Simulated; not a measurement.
## Simulated STM of CrSi2P4, 2 layers, AA'

What would an STM show on CrSi2P4, 2 layers, AA' at several biases?

Method: plane-wave DFT, PBE-D4, built-in PAW, in the first sound run; inputs show where later runs differ.

**1. Set-up**

The cell holds 14 atoms: 8 P, 4 Si and 2 Cr. Cell: a = 3.480 Å, b = 3.480 Å, c = 68.404 Å, α = 90.0°, β = 90.0°, γ = 120.0°. Vacuum lies along c.

**2. Relaxing the slab**

The starting cell is a guess, so the in-plane lattice and the atoms are relaxed first, with the slab cut off from its images along the normal.

input.yaml reads:

```yaml
crystal:
  lattice:
    - [3.48, 0.0, 0.0]
    - [-1.74, 3.0137684052, 0.0]
    - [0.0, 0.0, 68.4038200617]
  atoms:
    - { symbol: P, position: [0.0, 0.0, 0.3632838046] }
    - { symbol: Si, position: [0.3333333333, 0.6666666667, 0.3727048828] }
    - { symbol: P, position: [0.3333333333, 0.6666666667, 0.4035511133] }
    - { symbol: Cr, position: [0.0, 0.0, 0.419946649], spin: 1.0 }
    - { symbol: P, position: [0.3333333333, 0.6666666667, 0.4363421847] }
    - { symbol: Si, position: [0.3333333333, 0.6666666667, 0.4671884153] }
    - { symbol: P, position: [0.0, 0.0, 0.4766094935] }
    - { symbol: P, position: [0.3333333333, 0.6666666667, 0.5233905065] }
    - { symbol: Si, position: [0.0, 0.0, 0.5328115847] }
    - { symbol: P, position: [0.0, 0.0, 0.5636578153] }
    - { symbol: Cr, position: [0.3333333333, 0.6666666667, 0.580053351], spin: -1.0 }
    - { symbol: P, position: [0.0, 0.0, 0.5964488867] }
    - { symbol: Si, position: [0.0, 0.0, 0.6272951172] }
    - { symbol: P, position: [0.3333333333, 0.6666666667, 0.6367161954] }
  periodic: [true, true, false]
magnetization:
  spin_polarized: true
kpoints:
  mp_grid: { grid: [9, 9, 1] }
hamiltonian:
  xc: pbe
  dispersion: d4
scf:
  occupations: { method: fermi_dirac, width: 0.05 }
  convergence: { dr2_threshold: 1.0e-09 }
relax:
  f_tol: 0.015
  max_steps: 90
  cell: {}
output:
  write_potential: true
  write_density: true
  volumetric_format: npy
```

The run is started by

```
> dft run input.yaml --threads 4 --pin off --max-ram 6144MiB --backend cpu --events-out ev --progress --plain --runs-dir out
```

Numbers of over 12 decimals in the logs are rounded to 6 here.

The log of the run:

```text
Warning: relax.cell: scf.convergence.dr2_threshold = 1e-9 eV is looser than the 1.6992161926e-10 eV advised for a relaxation that steers and ends on the stress (1e-10 eV for each atom of the cell: 14, times the square of relax.cell.stress_2d_tol = 0.05 N/m over 28.7 Å (the atoms' height at the walk's start and 5 Å past either face), 1.742e-2 GPa, over a crystal's default 0.05). What an SCF threshold leaves in a stress goes as its square root, and in the free energy as the threshold itself, and one threshold admits the most on a small cell: [figures from the program's tests cut] Set scf.convergence.dr2_threshold to 1.6992161926e-10 eV or tighter. [rest of the remark cut]
Engine: dft, aarch64-unknown-linux-gnu
Pseudopotentials: kind: paw
Pseudopotential: P, paw, valence charge 5, recommended cutoff 420 eV (normal), P.paw
Pseudopotential: Si, paw, valence charge 4, recommended cutoff 420 eV (normal), Si.paw
Pseudopotential: Cr, paw, valence charge 14, recommended cutoff 420 eV (normal), Cr.paw
Functional definition: PBE
  parameter kappa = 0.804
  parameter beta = 0.066725
  exchange = pbe_x(kappa = kappa, mu = beta*pi^2/3)
  correlation = pbe_c(beta = beta)
Crystal: 14 atoms, lattice volume = 717.413 Å³
Basis set: ecut = 420 eV, 13975 PW (Γ), exchange–correlation on 48×48×960 points (8 copies of the dense FFT grid, shifted against one another)
Bands: 57, of which v1, the nominal top of the filled ones, is band 42 counted from 1 (41 counted from 0)
Symmetry: 6 space group operations
Space group: P3m1 (ITA 156), of the structure as read, at distance tolerance 9.0e-5 Å
Magnetic group: BNS 164.87 (UNI 1317), of the structure as read, at distance tolerance 9.0e-5 Å
k-points: 12 of 81 (time reversal used)
Non-local potential: P, projectors of the file, l = 0: 2, l = 1: 2, l = 2: 2
Non-local potential: Si, projectors of the file, l = 0: 2, l = 1: 2, l = 2: 2
Non-local potential: Cr, projectors of the file, l = 0: 3, l = 1: 2, l = 2: 3, l = 3: 1
PAW form: soft (Blöchl's): semilocal exchange-correlation on the pseudo side does not see the compensation charge
PAW one-centre angular grid: P, 110 points (default); XC on 64 Gauss nodes
PAW one-centre angular grid: Si, 110 points (default); XC on 64 Gauss nodes
PAW one-centre angular grid: Cr, 590 points (default); XC on 64 Gauss nodes
Initial density: superposition of atomic densities (neutral atoms: chi_scale 0, normalization atom)
Starting moments: Σ|m| = 2 μB on 2 of 14 sites
Starting magnetic order: antiferromagnet; an inversion exchanges its spin sublattices: spin-degenerate at every k-point
Initial wavefunctions: pseudopotential atomic-orbital guess
Functional: x = pbe(κ = 0.804, μ = 0.219515), c = pbe(β = 0.066725)
SCF iter   1: F=—  HF=-15354.724825 eV  |F-HF|=—  |Δ(HF+E_count)|=         —  Δρ=3.09e-2 (↑3.09e-2 ↓3.09e-2)  dr2=2.90e1  dr2_m=1.69e-1  M=-0.000 μB ∫|m|=1.635 μB  β_m=0.30  ethr=3.10e-3  ⟨swp⟩=14.5  Hψ=11152  notcnv=0  defer=13
Mixer restart at iter 1: flushing history
preconditioner: auto → LDOS  [metal: Δε(μ)=0.064 eV  Ē_g=8.607 eV  σ=0.050 eV  W_gap=0.30  n_scr=40 (ndim 8)  ℏωp=11.4 eV  f_vac=0.664  D(μ)=4.21/eV (n_scr^D=22)]
spin=Collinear: LDOS preconditioning applied to the charge; magnetization (m = ρ↑ − ρ↓) channel mixes plain (no charge-response kernel on spin).
SCF iter   2: F=—  HF=-15349.514283 eV  |F-HF|=—  |Δ(HF+E_count)|=    5.21e0  Δρ=1.60e-2 (↑1.60e-2 ↓1.60e-2)  dr2=7.21e0  dr2_m=7.15e-2  M=-0.000 μB ∫|m|=1.656 μB  β_m=0.44  ethr=3.10e-3  ⟨swp⟩=4.5  Hψ=3300  notcnv=0  defer=126
SCF iter   3: F=—  HF=-15348.066863 eV  |F-HF|=—  |Δ(HF+E_count)|=    1.45e0  Δρ=4.28e-3 (↑4.28e-3 ↓4.28e-3)  dr2=3.08e-1  dr2_m=1.73e-2  M=-0.000 μB ∫|m|=1.631 μB  β_m=0.57  ethr=3.10e-3  ⟨swp⟩=4.9  Hψ=3749  notcnv=0  defer=112
SCF iter   4: F=—  HF=-15348.089644 eV  |F-HF|=—  |Δ(HF+E_count)|=   2.28e-2  Δρ=1.22e-3 (↑1.22e-3 ↓1.22e-3)  dr2=2.53e-2  dr2_m=3.57e-3  M=0.000 μB ∫|m|=1.581 μB  β_m=0.59  ethr=3.67e-4  ⟨swp⟩=5.3  Hψ=3425  notcnv=0  defer=84
SCF iter   5: F=—  HF=-15348.098614 eV  |F-HF|=—  |Δ(HF+E_count)|=         —  Δρ=9.31e-4 (↑9.31e-4 ↓9.30e-4)  dr2=2.44e-3  dr2_m=5.07e-3  M=-0.000 μB ∫|m|=1.483 μB  β_m=0.59  ethr=3.01e-5  ⟨swp⟩=3.4  Hψ=3342  notcnv=0  defer=84
SCF iter   6: F=—  HF=-15348.099645 eV  |F-HF|=—  |Δ(HF+E_count)|=   1.03e-3  Δρ=4.69e-4 (↑4.69e-4 ↓4.69e-4)  dr2=4.54e-4  dr2_m=1.31e-3  M=-0.000 μB ∫|m|=1.465 μB  β_m=0.79  ethr=2.91e-6  ⟨swp⟩=3.1  Hψ=2838  notcnv=0  defer=84
SCF iter   7: F=—  HF=-15348.099892 eV  |F-HF|=—  |Δ(HF+E_count)|=   2.47e-4  Δρ=2.09e-4 (↑2.09e-4 ↓2.07e-4)  dr2=6.13e-4  dr2_m=2.22e-4  M=-0.000 μB ∫|m|=1.429 μB  β_m=0.70  ethr=5.40e-7  ⟨swp⟩=2.8  Hψ=2878  notcnv=0  defer=84
SCF iter   8: F=—  HF=-15348.099750 eV  |F-HF|=—  |Δ(HF+E_count)|=   1.43e-4  Δρ=6.41e-5 (↑6.41e-5 ↓6.37e-5)  dr2=2.92e-5  dr2_m=1.69e-5  M=0.000 μB ∫|m|=1.425 μB  β_m=0.80  ethr=5.40e-7  ⟨swp⟩=2.6  Hψ=2351  notcnv=0  defer=84
SCF iter   9: F=—  HF=-15348.099796 eV  |F-HF|=—  |Δ(HF+E_count)|=   4.58e-5  Δρ=1.79e-5 (↑1.79e-5 ↓1.79e-5)  dr2=1.45e-5  dr2_m=1.36e-6  M=0.000 μB ∫|m|=1.420 μB  β_m=0.74  ethr=3.48e-8  ⟨swp⟩=3.5  Hψ=3339  notcnv=0  defer=84
SCF iter  10: F=—  HF=-15348.099793 eV  |F-HF|=—  |Δ(HF+E_count)|=   2.53e-6  Δρ=9.74e-6 (↑9.74e-6 ↓9.62e-6)  dr2=2.22e-6  dr2_m=4.63e-7  M=-0.000 μB ∫|m|=1.418 μB  β_m=0.76  ethr=1.72e-8  ⟨swp⟩=2.3  Hψ=2133  notcnv=0  defer=84
SCF iter  11: F=—  HF=-15348.099794 eV  |F-HF|=—  |Δ(HF+E_count)|=   8.59e-7  Δρ=3.06e-6 (↑3.06e-6 ↓3.02e-6)  dr2=4.50e-8  dr2_m=5.15e-8  M=0.000 μB ∫|m|=1.418 μB  β_m=0.87  ethr=2.65e-9  ⟨swp⟩=3.0  Hψ=2623  notcnv=0  defer=84
SCF iter  12: F=—  HF=-15348.099794 eV  |F-HF|=—  |Δ(HF+E_count)|=   3.48e-7  Δρ=1.14e-6 (↑1.10e-6 ↓1.14e-6)  dr2=1.05e-8  dr2_m=7.23e-9  M=-0.000 μB ∫|m|=1.418 μB  β_m=0.86  ethr=5.36e-11  ⟨swp⟩=3.3  Hψ=3311  notcnv=0  defer=84
SCF iter  13: F=—  HF=-15348.099794 eV  |F-HF|=—  |Δ(HF+E_count)|=   2.68e-8  Δρ=2.19e-7 (↑2.04e-7 ↓2.19e-7)  dr2=1.33e-9  dr2_m=1.61e-10  M=0.000 μB ∫|m|=1.418 μB  β_m=0.80  ethr=1.25e-11  ⟨swp⟩=3.1  Hψ=2945  notcnv=0  defer=84
SCF iter  14: F=—  HF=-15348.099794 eV  |F-HF|=—  |Δ(HF+E_count)|=   3.66e-9  Δρ=1.43e-7 (↑1.01e-7 ↓1.43e-7)  dr2=1.02e-9  dr2_m=2.62e-11  M=0.000 μB ∫|m|=1.418 μB  β_m=0.83  ethr=1.58e-12  ⟨swp⟩=3.1  Hψ=2871  notcnv=0  defer=84
SCF iter  15: F=-15348.099794 eV  HF=-15348.099794 eV  |F-HF|=1.75e-9  |Δ(HF+E_count)|=   2.90e-9  Δρ=4.39e-8 (↑4.39e-8 ↓3.47e-8)  dr2=8.51e-11  dr2_m=3.28e-12  M=-0.000 μB ∫|m|=1.418 μB  ethr=1.19e-12  ⟨swp⟩=10.0  Hψ=8536  notcnv=0
[...]
SCF iter   7: F=—  HF=-15352.853017 eV  |F-HF|=—  |Δ(HF+E_count)|=   9.22e-8  Δρ=4.30e-7 (↑4.29e-7 ↓4.30e-7)  dr2=6.43e-8  dr2_m=1.97e-14  M=-0.000 μB ∫|m|=0.000 μB  β_m=0.51  ethr=1.17e-10  ⟨swp⟩=2.7  Hψ=2047  notcnv=0
SCF iter   8: F=—  HF=-15352.853017 eV  |F-HF|=—  |Δ(HF+E_count)|=   2.84e-8  Δρ=2.48e-7 (↑2.48e-7 ↓2.44e-7)  dr2=3.03e-9  dr2_m=7.01e-14  M=-0.000 μB ∫|m|=0.000 μB  β_m=0.51  ethr=7.65e-11  ⟨swp⟩=2.8  Hψ=2459  notcnv=0
SCF iter   9: F=—  HF=-15352.853017 eV  |F-HF|=—  |Δ(HF+E_count)|=   1.68e-9  Δρ=1.57e-7 (↑1.55e-7 ↓1.57e-7)  dr2=6.19e-10  dr2_m=1.20e-14  M=-0.000 μB ∫|m|=0.000 μB  β_m=0.68  ethr=3.61e-12  ⟨swp⟩=3.1  Hψ=2778  notcnv=0
SCF iter  10: F=—  HF=-15352.853017 eV  |F-HF|=—  |Δ(HF+E_count)|=   1.85e-9  Δρ=4.20e-8 (↑3.98e-8 ↓4.20e-8)  dr2=5.80e-11  dr2_m=1.15e-14  M=-0.000 μB ∫|m|=0.000 μB  β_m=0.69  ethr=1.00e-12  ⟨swp⟩=2.8  Hψ=2557  notcnv=0
SCF iter  11: F=-15352.853017 eV  HF=-15352.853017 eV  |F-HF|=6.37e-10  |Δ(HF+E_count)|=  4.26e-10  Δρ=8.56e-8 (↑8.46e-8 ↓8.56e-8)  dr2=3.80e-10  dr2_m=1.68e-15  M=-0.000 μB ∫|m|=0.000 μB  ethr=1.00e-12  ⟨swp⟩=12.3  Hψ=10037  notcnv=0
the starting moments were not kept: the SCF closed with an absolute magnetisation of 1.3e-7 μB, where they sum to 2 μB in size (2 sites). That is at most 0.1 of that sum. Measured as dr2_m measures the in/out step, that magnetisation stands 2.2e-15 eV from none, at or under the dr2_threshold of 1.0e-9 eV: it is no larger than a step whose dr2_m would equal this threshold.
SCF 12 converged in 11 iterations: F = -15352.853017 eV  dr2 = 3.80e-10
  greatest PAW one-centre occupation: 1.000 electrons in one spin orbital (limit 2), on the Cr atom at site 3 (counted from 0), in its partial waves of l = 0
relax step  12: F+E_penalty+E_count = -15352.85301739 eV  Δ(F+E_penalty+E_count) = +1.935e-3 eV  max|allowed force component| = 1.258e-3 eV/Å  Δτ_max = 0.0000 Å  P = -0.031 N/m  Ω = 670.509 Å³  fix = [c, alpha, beta]  reactions: c -0.000 N/m  stress off target by 3.13e-2 N/m on what of the cell is left free  SCF on the basis re-selected at this cell (its energy is not comparable with the rows above)  (11 SCF iters)
basis re-selected at this cell: Δ(F+E_penalty+E_count) = +1.935e-3 eV, ΔP = -0.038 N/m vs the last step (what re-selecting the basis moved, of the pressure what is left beyond the Pulay correction that the steps carried, after the strain that the cell walked since its last selection, with what the two solves' SCF thresholds leave and, on support functions, any second-order correction that the steps lacked; it is no m [...]
WARN: The output density's exchange-correlation potential varies sharply where the density is thin. Do not read a vacuum level from v_tot or v_xc, or from such a field of the output density. On a cell that repeats whose density bears no net charge and no dipole along the vacuum's axis use v_es (v_loc + v_h of the components); under efield.dipole_correction with no amplitude use v_es + v_field, which holds any externa [...]
SCF converged after 11 iterations
Magnetization: -0.0000 μB (42.0000 up, 42.0000 down)
Absolute magnetization: 0.0000 μB (∫|ρ↑−ρ↓|, with the PAW one-centre terms)
Spin contamination: 0.0000 ħ² per cell (⟨S²⟩ above its minimum at these occupations)
Per-site moments (μB) at R_I (Å): [(1.6868574020397479e-9, 0.914353), (-7.870133295012435e-10, 0.914353), (6.90153533026708e-9, 0.926162), (-2.9024584629691747e-8, 0.966823), (6.846347450344903e-9, 0.925482), (-3.8802017229056936e-10, 0.914333), (1.0308838618811507e-9, 0.914333), (1.3968090027365878e-9, 0.914333), (-7.000264168285367e-10, 0.914333), (7.250160806930547e-9, 0.925482), (-3.061238797345465e-8, 0.966823), (7.088171610663557e-9, 0.926162), (-7.815968960582464e-10, 0.914353), (1.743277818540407e-9, 0.914353)]
Free energy (F): -15352.853017 eV
Harris-Foulkes:  -15352.853017 eV  (|F-HF|=6.37e-10)
Internal energy: -15352.848898 eV  (E = F + TS)
E sigma→0 (E₀):  -15352.850958 eV
Entropy (-TS):   -0.004119 eV (-0.294 meV/atom)
Fermi energy:    -5.110902 eV
--- Per-component energies (eV) ---
  E_band       = -1597.549387
  E_kinetic    = 1427.063513
  E_local      = -613138.356730  (includes V_loc(G=0)·N_el)
  E_nonlocal   = 532.907464
  E_hartree    = 305584.735200
  E_xc         = -998.856515
  E_vxc        = -1038.424780  (∫ρ·V_xc dr)
  E_paw        = -8996.831537  (= ΣΔE_a)
  E_vpaw       = -550.213940  (= ΣTr[D̂ρ^β])
  E_aug_tail   = 0.000807  (compensation charges beyond the density's cutoff)
  E_ewald      = 300242.233700
  E_disp       = -5.744800  (pairwise vdW)
  E_smearing   = -0.004119  (= −TS)
  E_closure    = -0.000000  (closes the sum)
  Σ components = -15352.853017   (vs F -15352.853017, Δ=0.00e0)
--- Forces (eV/Å), atoms counted from 1 ---
  atom   1  P      0.00000000    -0.00000000     0.00000506
  atom   2  Si    -0.00000000     0.00000000    -0.00006184
  atom   3  P     -0.00000000    -0.00000000    -0.00125538
  atom   4  Cr     0.00000000     0.00000000     0.00001672
  atom   5  P     -0.00000000    -0.00000000     0.00060331
  atom   6  Si     0.00000000     0.00000000    -0.00014425
  atom   7  P      0.00000000    -0.00000000     0.00008747
  atom   8  P      0.00000000     0.00000000    -0.00008777
  atom   9  Si     0.00000000    -0.00000000     0.00014447
  atom  10  P      0.00000000     0.00000000    -0.00060737
  atom  11  Cr     0.00000000    -0.00000000    -0.00001465
  atom  12  P      0.00000000     0.00000000     0.00125766
  atom  13  Si     0.00000000    -0.00000000     0.00005935
  atom  14  P     -0.00000000     0.00000000    -0.00000249
  max |Σ_I F_I| component: 2.95e-7 eV/Å
--- 2D stress c σ (N/m, compression-positive) ---
       -0.031322       0.000000       0.000000
        0.000000      -0.031322      -0.000000
        0.000000      -0.000000      -0.000000
  P = ½ c Tr σ = -0.0313 N/m
--- Band table (eV; the first three rows and the last of 24) ---
  k-point 0 ↑: bands = [... 38 lower, -5.7487, -5.7487, -5.5093, -5.1599, -2.5556, -2.5556, -2.5507, -2.5507, ... 11 higher]
  k-point 1 ↑: bands = [... 38 lower, -6.0735, -5.9050, -5.5036, -5.2779, -3.0811, -3.0182, -3.0016, -2.8818, ... 11 higher]
  k-point 2 ↑: bands = [... 38 lower, -6.5006, -6.1711, -5.7405, -5.7113, -3.8528, -3.6998, -3.5260, -3.2807, ... 11 higher]
  k-point 11 ↓: bands = [... 38 lower, -6.3996, -6.3996, -5.5393, -5.5284, -5.0031, -5.0031, -4.2713, -4.2085, ... 11 higher]
  the weakly bound empty levels are not read free of the cell's end (no_gap_told)
--- Relaxed structure (11 steps of the walk, 11 accepted, 1 SCFs on fresh bases) ---
  F+E_penalty+E_count = -15352.85301739 eV   max|allowed force component| = 1.258e-3 eV/Å   (the final SCF, on the basis selected at the relaxed cell)
  cell:  # Å, volume = 670.5093 Å³
    - [3.364317, 0.0, 0]
    - [-1.682158, 2.913584, 0]
    - [0, 0, 68.4038200617]
  atoms:
    - { symbol: P, position: [-8.604478790473031e-18, -5.4216391736195005e-17, 0.342796] }
    - { symbol: Si, position: [0.333333, 0.666667, 0.358408] }
    - { symbol: P, position: [0.333333, 0.666667, 0.391232] }
    - { symbol: Cr, position: [-4.0026767677254885e-18, -4.501278769069992e-17, 0.410416] }
    - { symbol: P, position: [0.333333, 0.666667, 0.429592] }
    - { symbol: Si, position: [0.333333, 0.666667, 0.462391] }
    - { symbol: P, position: [5.848663094139348e-19, -3.5837701536421073e-17, 0.478002] }
    - { symbol: P, position: [0.333333, 0.666667, 0.521998] }
    - { symbol: Si, position: [2.0147083203679797e-18, -3.2978017514512983e-17, 0.537609] }
    - { symbol: P, position: [2.8349381322644748e-18, -3.1337557890719993e-17, 0.570408] }
    - { symbol: Cr, position: [0.333333, 0.666667, 0.589584] }
    - { symbol: P, position: [5.173947500638414e-18, -2.6659539153972115e-17, 0.608768] }
    - { symbol: Si, position: [6.0042905291293535e-18, -2.499885309699023e-17, 0.641592] }
    - { symbol: P, position: [0.333333, 0.666667, 0.657204] }
```

Wall time 11 min (4 threads of Arm Neoverse V1, shared host); peak memory 1.7 GiB; 42 min of CPU time.

Relaxation path:

```csv
step,energy less that of the first step (eV),largest force component (eV/Å),volume (Å³)
1,0.0000,3.4535,717.41
2,-2.2054,2.3006,720.34
3,-3.3456,0.8584,714.70
4,-3.8963,0.7834,702.73
5,-4.3114,0.5750,693.92
6,-4.5249,1.1328,677.39
7,-4.7059,0.2602,670.80
8,-4.7517,0.0525,670.92
9,-4.7536,0.1203,670.75
10,-4.7550,0.0360,670.53
11,-4.7552,0.0008,670.51
12*,-4.7532,0.0013,670.51
```

Relaxation steps marked * repeat the geometry before them on a plane-wave basis chosen anew for their cell, so energy and pressure can jump there.

The run keeps the 6 symmetry operations that it works with, so distortions that break them were not tested.

```csv
cell as run,before,after,change
a (Å),3.480,3.364,-3.3 %
b (Å),3.480,3.364,-3.3 %
```

The atoms that moved most (Å, along periodic axes as changes of fractional coordinates times the final cell, across vacuum about the mean position):

```csv
atom,dx,dy,dz,length
P1,0.000,0.000,-1.401,1.401
P14,0.000,0.000,1.401,1.401
Si2,0.000,0.000,-0.978,0.978
Si13,0.000,0.000,0.978,0.978
P3,0.000,0.000,-0.843,0.843
P12,0.000,0.000,0.843,0.843
Cr11,0.000,0.000,0.652,0.652
Cr4,0.000,0.000,-0.652,0.652
```

This step gave:

```yaml
energy_at_zero_smearing: -15352.8510 eV
```

The lattice constant a goes from 3.480 to 3.364 Å.

(Continued in part 2 of 3.)

[Logs are printed without paths, hosts, clocks, repeated set-up lines and the standing remarks that a program may print on its own settings, such as how far it seeks lower states.]

[Hosts, paths, dates, database ids (printed as entryN), source tags and the programs' standing remarks are cut or masked in the printed files.]
